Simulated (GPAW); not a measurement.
# MnO2 (P-3m1): the O K absorption edge, part 2 of 3

How does the O K edge of MnO2 (P-3m1) move when the bonds are compressed or stretched?

GPAW 26.7.0; X-ray absorption from dipole matrix elements to empty bands, plane-wave PAW LDA+U.

So far. Step 2 (Ground state of the crystal): The mesh shows a gap of 1.93 eV, so the hole is first treated in a charged cell, without the excited electron.

### 4. Spectrum with FCH, O atom 2

The holes are 5.4 Å apart. In GPAW the data set carries the hole's charge, so charge=0 means a charged cell and charge=-1 a neutral one. The excited electron is left out and a uniform background balances the charge. After the field has converged, empty bands are computed with the density fixed and the dipole matrix elements are summed.

The absorber has 3 Mn at 1.90 Å (pyramidal, site symmetry 3m).

File xas.py:

```python
import numpy as np
from ase import Atoms
from ase.parallel import parprint, paropen
from gpaw import GPAW, PW, FermiDirac, Mixer, MixerDif, setup_paths
from gpaw.test import gen
setup_paths.insert(0, '.')
gen('O', name='fch1s', xcname='LDA', corehole=(1, 0, 1), write_xml=True)
from gpaw.mpi import world
world.barrier()

atoms = Atoms('Mn4O8',
    cell=[[-1.42828909, -2.47386927, -4.60137406],
     [1.42828909, 2.47386927, -4.60137406],
     [5.71315636, 0, 0]],
    scaled_positions=[[0.75, 0.75, 0],
     [0.25, 0.25, 0],
     [0.75, 0.75, 0.5],
     [0.25, 0.25, 0.5],
     [0.31352038, 0.98018705, 0.83333333],
     [0.81352038, 0.48018705, 0.83333333],
     [0.31352038, 0.98018705, 0.33333333],
     [0.81352038, 0.48018705, 0.33333333],
     [0.68647962, 0.01981295, 0.16666667],
     [0.18647962, 0.51981295, 0.16666667],
     [0.68647962, 0.01981295, 0.66666667],
     [0.18647962, 0.51981295, 0.66666667]],
    magmoms=[4.0, 4.0, 4.0, 4.0, 0.0, 0.0, 0.0, 0.0, 0.0, 0.0, 0.0, 0.0],
    pbc=True)
atoms.calc = calc = GPAW(legacy_gpaw=True, mode=PW(500), xc='LDA', setups={'Mn': ':d,3.9', 4: 'fch1s'},
    kpts={'size': (3, 3, 3), 'gamma': True}, occupations=FermiDirac(0.02),
    charge=0, mixer=MixerDif(0.05, 8, 50), maxiter=150,
    convergence={'density': 0.0001}, txt='scf.txt')
energy = atoms.get_potential_energy() + calc.get_reference_energy()
ef = calc.get_fermi_level()
out = dict(energy=energy, fermi=ef, forces=atoms.get_forces().tolist(), magmoms=atoms.get_magnetic_moments().tolist())
parprint(f'all-electron energy {energy:.4f} eV, Fermi level {ef:.4f} eV')
ev = np.array([[calc.get_eigenvalues(k, s) for k in range(len(calc.get_ibz_k_points()))] for s in range(calc.get_number_of_spins())])
out['homo'], out['lumo'], out['counts'] = ev[ev < ef].max(), ev[ev > ef].min(), sorted(set((ev < ef).sum((0, 2)).tolist()))
out['filled'] = (ev[:, 0] < ef).sum(1).tolist()

from ase.units import Ha
from gpaw.xas import dipole_matrix_elements
nb = int(calc.get_number_of_electrons() / 2) + 100
top, nb = nb, nb + 8 + nb // 12
nscf = calc.fixed_density(kpts={'size': (4, 4, 4), 'gamma': True}, nbands=nb,
    convergence={'bands': top, 'eigenstates': 1e-5}, maxiter=60, txt='nscf.txt')
cell = atoms.cell.array
ops = [cell.T @ U.T @ np.linalg.inv(cell.T) for U in nscf.wfs.kd.symmetry.op_scc]
filled = [60, 48]  # bands filled in the ground state, by spin
E = np.arange(-6, 34, 0.1)
fwhm = np.interp(E, [4, 25], [0.9, 3.5])
Y, X, zero, highest = 0, 0, 1e9, 1e9
for spin in range(nscf.get_number_of_spins()):
    wfs = nscf.wfs
    A = dipole_matrix_elements(wfs.setups[4])
    eps = np.zeros((wfs.kd.nibzkpts, nb))
    d = np.zeros((3, A.shape[1], wfs.kd.nibzkpts, nb), complex)
    for kpt in wfs.kpt_u:
        if kpt.s == spin and 4 in kpt.P_ani:
            eps[kpt.k] = kpt.eps_n * Ha
            d[:, :, kpt.k] = (kpt.weight * wfs.nspins / 2) ** 0.5 * np.inner(A, kpt.P_ani[4])
    world.sum(eps)
    world.sum(d)
    T = np.einsum('amkn,bmkn->abkn', d, d.conj()).real
    T = sum(np.einsum('ai,ijkn,bj->abkn', R, T, R) for R in ops) / len(ops)
    empty = np.ones_like(eps, bool) & (np.arange(nb) >= filled[spin])
    zero, highest = min(zero, eps[empty].min()), min(highest, eps[:, top - 1].min())
    lines = [(eps, T, empty)] if spin == 0 else lines + [(eps, T, empty)]
for eps, T, empty in lines:
    f = np.einsum('aakn->akn', T).reshape(3, -1)
    x = eps.ravel() - zero
    w = np.interp(x, E, fwhm) / 2.35482
    g = np.exp(-0.5 * ((E[:, None] - x) / w) ** 2) / (w * (2 * np.pi) ** 0.5)
    Y = Y + (f * empty.ravel()) @ g.T
    X = X + (f * ~empty.ravel()) @ g.T
out.update(E=E.round(2).tolist(), xas=Y.tolist(), xes=X.tolist(), zero=zero, valid=highest - zero, nk=len(eps), nb=nb)
for i in range(0, len(E), 10):
    parprint(f'{E[i]:7.2f}', *(f'{v:10.3e}' for v in Y[:, i]))
import json
with paropen('out.json', 'w') as f:
    json.dump(out, f)
```

Run with:

```bash
$ OMP_NUM_THREADS=1 mpirun -n 2 gpaw python xas.py
```

Numbers of over 12 decimals in the logs are rounded to 6 here.

Output:

```text
Input parameters:
  convergence: {density: 0.0001}
  kpts: {gamma: True,
         size: (3, 3, 3)}
  maxiter: 150
  mixer: {backend: pulay,
          beta: 0.05,
          method: difference,
          nmaxold: 8,
          weight: 50}
  mode: {ecut: 500.0,
         name: pw}
  occupations: {fixmagmom: False,
                name: fermi-dirac,
                width: 0.02}
  setups: {4: fch1s,
           Mn: :d,3.9}

Initialize ...

[... PAW data sets ...]

Reference energy: -141494.485717  # eV

Spin-polarized calculation.
Initial magnetic moment: 16.000000

[... convergence settings ...]
Symmetries present (total): 1
  [... symmetry matrices ...]

27 k-points: 3 x 3 x 3 Monkhorst-Pack grid
14 k-points in the irreducible part of the Brillouin zone
       k-points in crystal coordinates                weights
   0:     0.00000000    0.00000000    0.00000000          1/27
   1:     0.00000000    0.00000000    0.33333333          2/27
   2:     0.00000000    0.33333333   -0.33333333          2/27
   3:     0.00000000    0.33333333    0.00000000          2/27
   4:     0.00000000    0.33333333    0.33333333          2/27
   5:     0.33333333   -0.33333333   -0.33333333          2/27
   6:     0.33333333   -0.33333333    0.00000000          2/27
   7:     0.33333333   -0.33333333    0.33333333          2/27
   8:     0.33333333    0.00000000   -0.33333333          2/27
   9:     0.33333333    0.00000000    0.00000000          2/27
          ...
  13:     0.33333333    0.33333333    0.33333333          2/27

Wave functions: Plane wave expansion
  Cutoff energy: 500.000 eV
  Number of coefficients (min, max): 3274, 3333
  Pulay-stress correction: 0.000000 eV/Ang^3 (de/decut=0.000000)
  Using FFTW library
  Wavefunction extrapolation:
    Improved wavefunction reuse through dual PAW basis

Occupation numbers: Fermi-Dirac:
  width: 0.0200  # eV

Eigensolver
   Davidson(niter=2)

Densities:
  Coarse grid: 28*28*30 grid
  Fine grid: 56*56*60 grid
  Total Charge: 1.000000

Density mixing:
  Method: difference
  Backend: pulay
  Linear mixing parameter: 0.05
  old densities: 8
  Width of damping distribution: 1.1
  Damping of long wavelength oscillations: 50

[... Hamiltonian set-up ...]
Number of atoms: 12
Number of atomic orbitals: 84
Number of bands in calculation: 79
Number of valence electrons: 108
Bands to converge: occupied

... initialized

Initializing position-dependent things.

Density initialized from atomic densities
Creating initial wave functions:
  79 bands from LCAO basis set

        Mn  O  Mn  O

       O      O
                O      O

        Mn O   Mn O

Atomic positions and initial magnetic moments

Positions:
   0 Mn    -0.000000    0.000000   -6.902061    ( 0.0000,  0.0000,  4.0000)
   1 Mn     0.000000    0.000000   -2.300687    ( 0.0000,  0.0000,  4.0000)
   2 Mn     2.856578    0.000000   -6.902061    ( 0.0000,  0.0000,  4.0000)
   3 Mn     2.856578    0.000000   -2.300687    ( 0.0000,  0.0000,  4.0000)
   4 O      5.713156    1.649246   -5.952832    ( 0.0000,  0.0000,  0.0000)
   5 O      4.284867   -0.824623   -5.952832    ( 0.0000,  0.0000,  0.0000)
   6 O      2.856578    1.649246   -5.952832    ( 0.0000,  0.0000,  0.0000)
   7 O      1.428289   -0.824623   -5.952832    ( 0.0000,  0.0000,  0.0000)
   8 O      0.000000   -1.649246   -3.249916    ( 0.0000,  0.0000,  0.0000)
   9 O      1.428289    0.824623   -3.249916    ( 0.0000,  0.0000,  0.0000)
  10 O      2.856578   -1.649246   -3.249916    ( 0.0000,  0.0000,  0.0000)
  11 O      4.284867    0.824623   -3.249916    ( 0.0000,  0.0000,  0.0000)

Unit cell:
           periodic     x           y           z      points  spacing
  1. axis:    yes   -1.428289   -2.473869   -4.601374    28     0.1556
  2. axis:    yes    1.428289    2.473869   -4.601374    28     0.1556
  3. axis:    yes    5.713156    0.000000    0.000000    30     0.1649

[...]
iter:  17  -127.973337c  -5.44  -3.86    +12.0000
iter:  18  -127.973350c  -7.17  -4.09c   +12.0000
iter:  19  -127.973360c  -7.29  -4.15c   +12.0000
iter:  20  -127.973362c  -7.50c -4.26c   +12.0000

Converged after 20 iterations.

Dipole moment: (0.245722, 0.246724, 0.078987) |e|*Ang

Total magnetic moment: (0.000000, 0.000000, 12.000000)
Local magnetic moments:
   0 Mn ( 0.000000,  0.000000,  3.187156)
   1 Mn ( 0.000000,  0.000000,  3.187349)
   2 Mn ( 0.000000,  0.000000,  3.131957)
   3 Mn ( 0.000000,  0.000000,  3.184272)
   4 O  ( 0.000000,  0.000000, -0.157432)
   5 O  ( 0.000000,  0.000000, -0.075027)
   6 O  ( 0.000000,  0.000000, -0.076041)
   7 O  ( 0.000000,  0.000000, -0.076005)
   8 O  ( 0.000000,  0.000000, -0.062956)
   9 O  ( 0.000000,  0.000000, -0.167833)
  10 O  ( 0.000000,  0.000000, -0.062321)
  11 O  ( 0.000000,  0.000000, -0.062339)

Energy contributions relative to reference atoms: (reference = -141494.485717)

Kinetic:        +57.970349
Potential:      -82.948093
External:        +0.000000
XC:            -103.214923
Entropy (-ST):   -0.000000
Local:           +0.219305
SIC:             +0.000000
--------------------------
Free energy:   -127.973362
Extrapolated:  -127.973362

Spin contamination: 2.389091 electrons
Showing only first 2 kpts
                      Up                     Down
 Kpt  Band  Eigenvalues  Occupancy  Eigenvalues  Occupancy
  0    52      1.26603    1.00000      5.94127    0.00000
  0    53      1.49623    1.00000      6.37106    0.00000
  0    54      1.65075    1.00000      6.56380    0.00000
  0    55      1.89257    1.00000      6.58065    0.00000

  1    52      1.44052    1.00000      6.28179    0.00000
  1    53      1.70621    1.00000      6.42649    0.00000
  1    54      1.87299    1.00000      6.48194    0.00000
  1    55      2.16184    1.00000      6.56600    0.00000

Fermi level: 3.42323

Gap: 1.565 eV
Transition (v -> c):
  (s=0, k=4, n=59, [0.00, 0.33, 0.33]) -> (s=0, k=13, n=60, [0.33, 0.33, 0.33])
Direct/indirect transitions are different
Direct gap: 1.601 eV
Transition at: (s=0, k=4, n=59, [0.00, 0.33, 0.33])

Forces in eV/Ang:
  0 Mn    0.01900   -2.23231   -0.94667
  1 Mn    1.94324    1.09964   -0.94868
  2 Mn   -0.01669    0.00950   -0.04488
  3 Mn   -1.94623    1.12328   -0.97823
  4 O    -0.00804    0.00272    1.63851
  5 O     0.14610   -0.08536   -0.26975
  6 O     0.00184    0.17235   -0.25826
  7 O    -0.14922   -0.08930   -0.25868
  8 O    -0.31106    0.18096    0.48909
  9 O    -0.00822    0.00606    0.64234
 10 O     0.31308    0.16378    0.45691
 11 O     0.01589   -0.35146    0.45640
Scalar-relativistic atomic LDA calculation for O (Oxygen, Z=8)
Core hole in 1s state (1s occupation: 1.0)
300 radial gridpoints.
|------------------------------------------------|
|------------------------------------------------|
[... the atom generator's iteration count ...]

Energy contributions:
-------------------------
Kinetic:      +54.046737
XC:            -5.876031
Potential:   -102.458324
-------------------------
Total:        -54.287618

state      eigenvalue         ekin         rmax
-----------------------------------------------
1s^1.0 :   -21.731873    30.611423        0.127
2s^2.0 :    -1.594915     4.066245        0.801
2p^4.0 :    -1.067100     3.825706        0.682
-----------------------------------------------
(units: Bohr and Hartree)

Generating PAW setup
Kinetic energy of the core from tauc = 30.636371
Cutoffs:
rc(s)=1.300
rc(p)=1.130
rc(d)=1.170
rc(vbar)=1.300
rc(comp)=1.260
rc(nct)=1.300

Kinetic energy of the core states: 30.611423
Charge: 1.0
Core electrons: 1.0
Valence electrons: 6.0
Pseudo-core charge: 0.000198
Shape function alpha=6.299
Pseudo-electron charge 5.280306
state    eigenvalue         norm
--------------------------------
2s(2) :    -1.594915     1.065643
*s    :    -0.594915
2p(4) :    -1.067100     0.787205
*p    :    -0.067100
*d    :     0.000000
--------------------------------

Diagonalizing with gridspacing h=0.050

state   all-electron     PAW
-------------------------------
2s:      -1.594915    -1.596334
2p:      -1.067100    -1.073375
*d:                   -0.060686
*f:                   -0.013559
-------------------------------
all-electron energy -141622.4591 eV, Fermi level 3.4232 eV
  -6.00  3.042e-59  1.886e-59  1.809e-59
  -5.00  7.666e-43  5.034e-43  5.448e-43
  -4.00  2.119e-29  1.491e-29  1.871e-29
  -3.00  6.570e-19  5.030e-19  7.495e-19
  -2.00  2.413e-11  2.043e-11  3.646e-11
  -1.00  1.230e-06  1.147e-06  2.298e-06
  -0.00  1.670e-04  1.635e-04  2.078e-04
[...]
31.00  9.910e-05  9.906e-05  8.192e-05
  32.00  1.269e-04  1.267e-04  7.356e-05
  33.00  1.540e-04  1.534e-04  7.043e-05
```

It took 8.7 min on 2 MPI ranks of Arm Neoverse V2, shared host; peak memory 0.85 GiB; 17 min of CPU time.

The O K spectrum, O atom 2, full core hole (charged cell) (energy from the lowest empty level; intensity scaled to a mean of 1 over the first 20 eV; polarised curves are means over the symmetry-equivalent atoms):

```csv
E (eV),isotropic,ε ⊥ c,ε ∥ c
-2.0,0.00,0.00,0.00
-1.5,0.00,0.00,0.00
-1.0,0.01,0.01,0.02
-0.5,0.27,0.21,0.39
0.0,1.42,1.31,1.64
0.5,2.26,2.62,1.53
1.0,1.62,2.01,0.85
1.5,1.23,1.23,1.22
2.0,1.06,1.01,1.17
2.5,0.97,0.91,1.10
3.0,1.45,1.66,1.02
3.5,1.03,1.37,0.37
4.0,0.22,0.30,0.06
4.5,0.02,0.02,0.01
5.0,0.00,0.00,0.00
5.5,0.00,0.00,0.00
6.0,0.01,0.01,0.01
6.5,0.04,0.04,0.03
7.0,0.09,0.09,0.08
7.5,0.18,0.19,0.17
8.0,0.33,0.33,0.32
8.5,0.53,0.53,0.52
9.0,0.79,0.82,0.75
9.5,1.09,1.16,0.94
10.0,1.33,1.46,1.06
10.5,1.49,1.67,1.12
11.0,1.61,1.82,1.19
11.5,1.72,1.93,1.29
12.0,1.84,2.02,1.46
12.5,1.95,2.08,1.68
13.0,2.01,2.09,1.85
13.5,2.02,2.09,1.89
14.0,1.95,2.05,1.77
14.5,1.79,1.90,1.58
15.0,1.55,1.61,1.43
15.5,1.28,1.25,1.34
16.0,1.05,0.93,1.27
16.5,0.87,0.71,1.18
17.0,0.74,0.58,1.05
17.5,0.64,0.51,0.89
18.0,0.57,0.49,0.72
18.5,0.53,0.51,0.58
19.0,0.52,0.54,0.48
19.5,0.53,0.58,0.42
20.0,0.53,0.61,0.38
20.5,0.54,0.62,0.36
21.0,0.54,0.62,0.38
21.5,0.54,0.60,0.42
22.0,0.54,0.57,0.49
22.5,0.55,0.53,0.59
23.0,0.55,0.47,0.70
23.5,0.55,0.42,0.81
24.0,0.56,0.38,0.91
24.5,0.56,0.36,0.97
25.0,0.57,0.35,1.00
25.5,0.57,0.36,0.99
26.0,0.56,0.37,0.95
26.5,0.56,0.39,0.89
27.0,0.55,0.41,0.82
27.5,0.54,0.43,0.77
28.0,0.54,0.45,0.73
28.5,0.55,0.47,0.71
29.0,0.57,0.51,0.70
29.5,0.60,0.55,0.70
30.0,0.64,0.61,0.69
30.5,0.69,0.69,0.68
31.0,0.74,0.78,0.65
31.5,0.80,0.89,0.61
32.0,0.86,1.00,0.58
```

Main maxima below 24 eV (height): 0.5 eV (2.26), 3.1 eV (1.48) and 13.3 eV (2.03). A K edge sees empty p states; the first features are O p mixed into the empty d states of the Mn neighbours, and the broad ones above probably into the cations' higher empty bands.

The hole costs E(hole) − E(ground) = 520.14 eV, and the lowest empty level of the hole cell on the spectrum's mesh lies at 4.53 eV, which puts the zero at 524.67 eV. The functional and the charged cell's background leave an error in such absolute values: in the free atom LDA prices this hole 4.1 eV below PBE (computed apart), and PBE is itself good to a few eV.

### 5. Supercell without a hole, the energy reference

The cell changes for the next run, so it gets a reference energy of its own.

The cell differs from the one that the last finished run ended in (a 5.416 → 5.248 Å, b 5.416 → 5.248 Å, c 5.713 → 5.536 Å).

File scf.py:

```python
import numpy as np
from ase import Atoms
from ase.parallel import parprint, paropen
from gpaw import GPAW, PW, FermiDirac, Mixer, MixerDif, setup_paths
from gpaw.test import gen
setup_paths.insert(0, '.')
gen('O', name='nch1s', xcname='LDA', corehole=(1, 0, 0), write_xml=True)
from gpaw.mpi import world
world.barrier()

atoms = Atoms('Mn4O8',
    cell=[[-1.38408655, -2.39730823, -4.45897123],
     [1.38408655, 2.39730823, -4.45897123],
     [5.53634622, 0, 0]],
    scaled_positions=[[0.75, 0.75, 0],
     [0.25, 0.25, 0],
     [0.75, 0.75, 0.5],
     [0.25, 0.25, 0.5],
     [0.31352038, 0.98018705, 0.83333333],
     [0.81352038, 0.48018705, 0.83333333],
     [0.31352038, 0.98018705, 0.33333333],
     [0.81352038, 0.48018705, 0.33333333],
     [0.68647962, 0.01981295, 0.16666667],
     [0.18647962, 0.51981295, 0.16666667],
     [0.68647962, 0.01981295, 0.66666667],
     [0.18647962, 0.51981295, 0.66666667]],
    magmoms=[4.0, 4.0, 4.0, 4.0, 0.0, 0.0, 0.0, 0.0, 0.0, 0.0, 0.0, 0.0],
    pbc=True)
atoms.calc = calc = GPAW(legacy_gpaw=True, mode=PW(500), xc='LDA', setups={'Mn': ':d,3.9', 4: 'nch1s'},
    kpts={'size': (3, 3, 3), 'gamma': True}, occupations=FermiDirac(0.02),
    charge=0, mixer=MixerDif(0.05, 8, 50), maxiter=150,
    convergence={'density': 0.0001}, txt='scf.txt')
energy = atoms.get_potential_energy() + calc.get_reference_energy()
ef = calc.get_fermi_level()
out = dict(energy=energy, fermi=ef, forces=atoms.get_forces().tolist(), magmoms=atoms.get_magnetic_moments().tolist())
parprint(f'all-electron energy {energy:.4f} eV, Fermi level {ef:.4f} eV')
ev = np.array([[calc.get_eigenvalues(k, s) for k in range(len(calc.get_ibz_k_points()))] for s in range(calc.get_number_of_spins())])
out['homo'], out['lumo'], out['counts'] = ev[ev < ef].max(), ev[ev > ef].min(), sorted(set((ev < ef).sum((0, 2)).tolist()))
out['filled'] = (ev[:, 0] < ef).sum(1).tolist()
import json
with paropen('out.json', 'w') as f:
    json.dump(out, f)
```

Run with:

```bash
$ OMP_NUM_THREADS=1 mpirun -n 2 gpaw python scf.py
```

Output:

```text
Input parameters:
  convergence: {density: 0.0001}
  kpts: {gamma: True,
         size: (3, 3, 3)}
  maxiter: 150
  mixer: {backend: pulay,
          beta: 0.05,
          method: difference,
          nmaxold: 8,
          weight: 50}
  mode: {ecut: 500.0,
         name: pw}
  occupations: {fixmagmom: False,
                name: fermi-dirac,
                width: 0.02}
  setups: {4: nch1s,
           Mn: :d,3.9}

[...]
2s(2) :    -0.872866     1.079797
*s    :     0.127134
2p(4) :    -0.337925     0.876472
*p    :     0.662075
*d    :     0.000000
--------------------------------

Diagonalizing with gridspacing h=0.050

state   all-electron     PAW
-------------------------------
2s:      -0.872866    -0.873954
2p:      -0.337925    -0.341740
*d:                    0.050276
*f:                    0.077289
-------------------------------
all-electron energy -142142.0937 eV, Fermi level 5.0403 eV
[key lines of the parts left out:]
Converged after 14 iterations.
Dipole moment: (-0.000000, -0.000000, 0.000000) |e|*Ang
Free energy:    -96.941293
Fermi level: 5.04032
```

It took 91 s on 2 MPI ranks; peak memory 0.41 GiB; 3 min of CPU time.

Reference energy: -142142.094 eV with the cores included.

### 6. Spectrum with FCH, O atom 2

Shorter bonds are expected to push antibonding states and scattering resonances up, and longer ones down; the cell is scaled to test that.

Changed against the first core-hole run: volume scale from 1 to 0.91.

xas.py, as its differences from that of step 4:

```diff
@@ -11,5 +11,5 @@
 atoms = Atoms('Mn4O8',
-    cell=[[-1.42828909, -2.47386927, -4.60137406],
-     [1.42828909, 2.47386927, -4.60137406],
-     [5.71315636, 0, 0]],
+    cell=[[-1.38408655, -2.39730823, -4.45897123],
+     [1.38408655, 2.39730823, -4.45897123],
+     [5.53634622, 0, 0]],
     scaled_positions=[[0.75, 0.75, 0],
@@ -42,3 +42,3 @@
 from gpaw.xas import dipole_matrix_elements
-nb = int(calc.get_number_of_electrons() / 2) + 100
+nb = int(calc.get_number_of_electrons() / 2) + 93
 top, nb = nb, nb + 8 + nb // 12
```

Run with:

```bash
$ OMP_NUM_THREADS=1 mpirun -n 2 gpaw python xas.py
```

Output:

```text
Input parameters:
  convergence: {density: 0.0001}
  kpts: {gamma: True,
         size: (3, 3, 3)}
  maxiter: 150
  mixer: {backend: pulay,
          beta: 0.05,
          method: difference,
          nmaxold: 8,
          weight: 50}
  mode: {ecut: 500.0,
         name: pw}
  occupations: {fixmagmom: False,
                name: fermi-dirac,
                width: 0.02}
  setups: {4: fch1s,
           Mn: :d,3.9}

[...]
2s:      -1.594915    -1.596334
2p:      -1.067100    -1.073375
*d:                   -0.060686
*f:                   -0.013559
-------------------------------
all-electron energy -141622.8588 eV, Fermi level 4.5269 eV
  -6.00  3.139e-59  1.763e-59  1.169e-59
  -5.00  7.790e-43  4.703e-43  3.586e-43
  -4.00  2.126e-29  1.398e-29  1.265e-29
  -3.00  6.536e-19  4.758e-19  5.271e-19
[...]
32.00  8.761e-05  8.754e-05  8.259e-05
  33.00  1.121e-04  1.121e-04  7.306e-05
[key lines of the parts left out:]
Converged after 19 iterations.
Dipole moment: (0.261764, 0.241684, 0.075379) |e|*Ang
Free energy:   -128.373123
Fermi level: 4.52685
```

Elapsed: 7.8 min, on 2 MPI ranks; peak memory 0.81 GiB; 16 min of CPU time.

```csv
E (eV),first run,this run
-2.0,0.00,0.00
-1.0,0.01,0.01
0.0,1.42,1.43
1.0,1.62,2.27
2.0,1.06,0.67
3.0,1.45,1.53
4.0,0.22,0.09
5.0,0.00,0.00
6.0,0.01,0.01
7.0,0.09,0.07
8.0,0.33,0.30
9.0,0.79,0.75
10.0,1.33,1.20
11.0,1.61,1.42
12.0,1.84,1.69
13.0,2.01,1.81
14.0,1.95,1.70
15.0,1.55,1.71
16.0,1.05,1.47
17.0,0.74,0.97
18.0,0.57,0.63
19.0,0.52,0.48
20.0,0.53,0.47
21.0,0.54,0.52
22.0,0.54,0.56
23.0,0.55,0.57
24.0,0.56,0.56
25.0,0.57,0.56
26.0,0.56,0.56
27.0,0.55,0.55
28.0,0.54,0.53
29.0,0.57,0.52
30.0,0.64,0.53
31.0,0.74,0.58
32.0,0.86,0.66
```

The scaled spectrum changes by 17 % r.m.s. The highest intensity below 16 eV goes from 0.5 eV (2.26) to 0.6 eV (2.73).

The photon energy of the zero moves by +0.68 eV.

(Part 2 of 3 ends here.)

[Banner, clock and machine lines of the logs are left out without a mark of their own.]

[Logs are printed without paths, hosts, clocks, repeated set-up lines and the standing remarks that a program may print on its own settings, such as how far it seeks lower states.]

[Hosts, paths, dates, database ids (printed as entryN), source tags and the programs' standing remarks are cut or masked in the printed files.]

[Lists of maxima count a maximum above −3 eV only where it reaches 4 % of the highest in the window and stands out from its surroundings by 2 % of it (1.5 % where it reaches 55 %); shoulders and weaker maxima are passed over, and of the rest the first, up to two pre-edge ones and the few strongest are named.]
